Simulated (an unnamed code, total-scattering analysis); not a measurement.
**The surroundings of H by a first difference**

Two samples of aqueous MgCl2 (30 H2O, 2 Mg2+ and 4 Cl-; O 31.2, H 62.5, Mg 2.1, Cl 4.2 atom %; 330 K, fixed volume (mean pressure -1.0 GPa); ρ₀ = 0.0965 Å⁻³) differ only in the isotope of H: D (b = 6.6681 fm) and H (b = -3.7395 fm). Other lengths: O 5.8037, Mg 5.375, Cl 9.5792 fm. The data are simulated by ab initio molecular dynamics with the unnamed code (LDA, plane waves, PAW default files, Langevin thermostat, no spin, fixed volume, H with the mass of D). The average runs over 0.85 ps of 96 atoms, so shells between rare elements are rough. Mean temperature 326 K, largest m.s.d. 0.92 Å², energy drift -3 meV an atom (last third less first, no steady trend), Langevin friction 10 ps⁻¹; the first quarter of the run is discarded. Start: last frame of a classical run of this cell at the same density and temperature. So short a stretch relaxes bonds and nearest shells but still remembers its start. It is a liquid as far as so short a run tells. LDA overbinds hydrogen bonds, so O–O contacts come out short and the liquid too structured. The partials come from the cell's reciprocal vectors below 4 Å⁻¹ and from g(r) above; absorption, incoherent and inelastic scattering are left out. F(Q) = Σ ci cj bi bj (Sij − 1), in barn per steradian and atom:

```
Q (Å⁻¹)      2H      1H  difference
    0.9  -0.253  -0.190      -0.063
    1.2  -0.192  -0.180      -0.012
    1.5  -0.015  -0.181       0.167
    1.8   0.239  -0.162       0.401
    2.1   0.194  -0.156       0.349
    2.4   0.098  -0.131       0.228
    2.7   0.032  -0.042       0.074
    3.0  -0.109   0.039      -0.149
    3.3  -0.101   0.060      -0.161
    3.6  -0.084   0.075      -0.160
    3.9  -0.035   0.040      -0.075
    4.2  -0.006   0.017      -0.022
    4.5  -0.034   0.025      -0.059
    4.8  -0.068   0.049      -0.117
    5.1  -0.076   0.057      -0.133
    5.4  -0.068   0.044      -0.113
    5.7  -0.058   0.028      -0.087
    6.0  -0.038   0.017      -0.055
    6.3  -0.009   0.000      -0.009
    6.6   0.016  -0.019       0.035
    6.9   0.029  -0.028       0.057
    7.2   0.038  -0.026       0.065
    7.5   0.048  -0.026       0.074
    7.8   0.053  -0.032       0.084
    8.1   0.052  -0.036       0.088
    8.4   0.053  -0.032       0.085
    8.7   0.053  -0.022       0.075
    9.0   0.040  -0.011       0.051
    9.3   0.018   0.001       0.017
    9.6  -0.005   0.011      -0.015
    9.9  -0.021   0.018      -0.039
   10.2  -0.035   0.022      -0.056
   10.5  -0.048   0.022      -0.070
   10.8  -0.058   0.021      -0.079
```

The first difference in real space, ΔG(r), in barn (from the pair functions, so without the broadening of a finite Q range):

first difference G(r), r (Å) and value: 0.50 -0.419, 0.58 -0.419, 0.66 -0.419, 0.74 -0.419, 0.82 -0.419, 0.90 -0.356, 0.98 5.210, 1.06 1.655, 1.14 -0.355, 1.22 -0.400, 1.30 -0.394, 1.38 -0.358, 1.46 -0.219, 1.54 0.122, 1.62 0.282, 1.70 0.023, 1.78 -0.096, 1.86 -0.164, 1.94 -0.147, 2.02 -0.102, 2.10 -0.080, 2.18 -0.123, 2.26 -0.179, 2.34 -0.214, 2.42 -0.231, 2.50 -0.212, 2.58 -0.203, 2.66 -0.159, 2.74 -0.128, 2.82 -0.070, 2.90 -0.027, 2.98 0.027, 3.06 0.081, 3.14 0.111, 3.22 0.129, 3.30 0.104, 3.38 0.090, 3.46 0.054, 3.54 0.066

**Question.** Which pairs survive in the difference, and what is the first shell of H?

Pairs without H cancel. ΔG(r) = Σ W [g(r) − 1] with W = 2 c(H) c(j) b(j) Δb, and c(H)² (b₁² − b₂²) for H–H: H–O 0.2359, H–H 0.1191, H–Mg 0.0146, H–Cl 0.0519 barn. At small r, ΔG → −ΣW = -0.422; in this finite cell the H–H term carries (N − 1)/N with N = 60 atoms of H, which gives -0.419.

The first feature, at 1.00 Å, is H–O. n = 4πρ₀ c(O)/W ∫ r² [ΔG − ΔG(0)] dr up to 1.28 Å gives 1.0 O around each H; the coordinates give 1.00 up to 1.28 Å.

Shells of H from the coordinates: O–H at 1.00 Å, 1.0 neighbours to 1.28 Å; H–H at 1.59 Å, 1.1 neighbours to 1.84 Å, a soft count; H–Cl at 2.09 Å, 0.3 neighbours to 2.78 Å (first peaks with a usable minimum only). Counts average over all H, whatever molecule they sit on, and second peaks of a pair (H two bonds away, hydrogen bonds) add features between 1.5 and 2.5 Å that aren't listed. The structure is taken to be the same for both isotopes, which holds least well for H and D.

The run (unnamed code, dynamics of 1130 steps, LDA, MgH30Cl2O15, 96 atoms, k-mesh 1×1×1, cutoff 420 eV) took 51 min on 4 threads of Arm Neoverse V2, shared host.

[Logs are printed without paths, hosts, clocks, repeated set-up lines and the standing remarks that a program may print on its own settings, such as how far it seeks lower states.]
